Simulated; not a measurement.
# 2H-TiBr2 under Ga2S2, AB: dipole of the cell against applied field, fitted and tested on a withheld row

System: 2H-TiBr2 under Ga2S2, AB, 2 Br, 1 Ti, 2 S and 2 Ga in the cell. Cell as run: a = 3.518, b = 3.518, c = 29.185 Å, angles 90.0, 90.0, 120.0°, 7 atoms. From the study “Stack of 2H-TiBr2 under Ga2S2, shifted by a third of the diagonal in a perpendicular field”.

Method: plane-wave DFT, PBE-D3(BJ), built-in PAW; response to a field along the normal, atoms held. The program's warnings: xc potential rough in thin density. Semilocal functionals give gaps that are too small, and excitons are not included. The field series itself is without spin-orbit coupling.

Results; the value marked ? is withheld:

```csv
applied field (V/Å),dipole of the cell (e·Å)
-0.2,-0.1508
-0.1,-0.0780
0,-0.0069
0.1,?
0.2,0.1316
0.35,0.2343
```

Choose a law, fit it, and give the withheld dipole of the cell (applied field = 0.1 V/Å).

**Law.** In a weak field the induced dipole is proportional to the field, so the points should lie on a straight line whose intercept is the permanent dipole. In symbols, p = c0 + c1 F, with dipole of the cell in e·Å.

**Fit.** Least squares on 5 rows: the means are 0.05 for F and 0.02604 for the value; the sums about the means are Sxx = 0.2 and Sxy = 0.139775. So c1 = Sxy/Sxx = 0.698875 and c0 = 0.02604 − c1 × 0.05 = -0.0089037.

```csv
applied field (V/Å),computed,fit,computed − fit
-0.2,-0.1508,-0.14868,-0.00212
-0.1,-0.0780,-0.07879,0.00079
0,-0.0069,-0.00890,0.00200
0.2,0.1316,0.13087,0.00073
0.35,0.2343,0.23570,-0.00140
```

The slope, 0.699 e Å²/V, is the response of the cell; times 14.40 eV Å it is a polarisability volume α of 10.1 Å³. Over the cell's area of 10.72 Å², 4πα/A = 11.8 Å, which in a slab model is d (1 − 1/ε).

**Prediction.** At applied field = 0.1 V/Å the law predicts 0.06098 e·Å. The computed value is 0.0628 e·Å, 0.00182 above the prediction (3.0 % of it). The row lies between fitted rows, so this is an interpolation. The miss is about equal to the rms residual of the fit, 0.00153.

Wall times in the study that this comes from, which may hold more runs than are used here (PBE-D3(BJ), TiGa2S2Br2, 7 atoms, k-mesh 18×18×1, cutoff 420 eV), all on 4 threads of Arm Neoverse V2, shared host:

| run | runs | wall time |
| --- | --- | --- |
| SCF, bands and DOS | 2 | 32 to 35 s each |
| SCF and bands | 4 | 21 to 22 s each |

[Logs are printed without paths, hosts, clocks, repeated set-up lines and the standing remarks that a program may print on its own settings, such as how far it seeks lower states.]

[Hosts, paths, dates, database ids (printed as entryN), source tags and the programs' standing remarks are cut or masked in the printed files.]

[Maps of the electrostatic potential energy from the program leave out the sawtooth potential of an applied field or a dipole correction, so their vacuum need not be flat; planar profiles and work functions include it.]
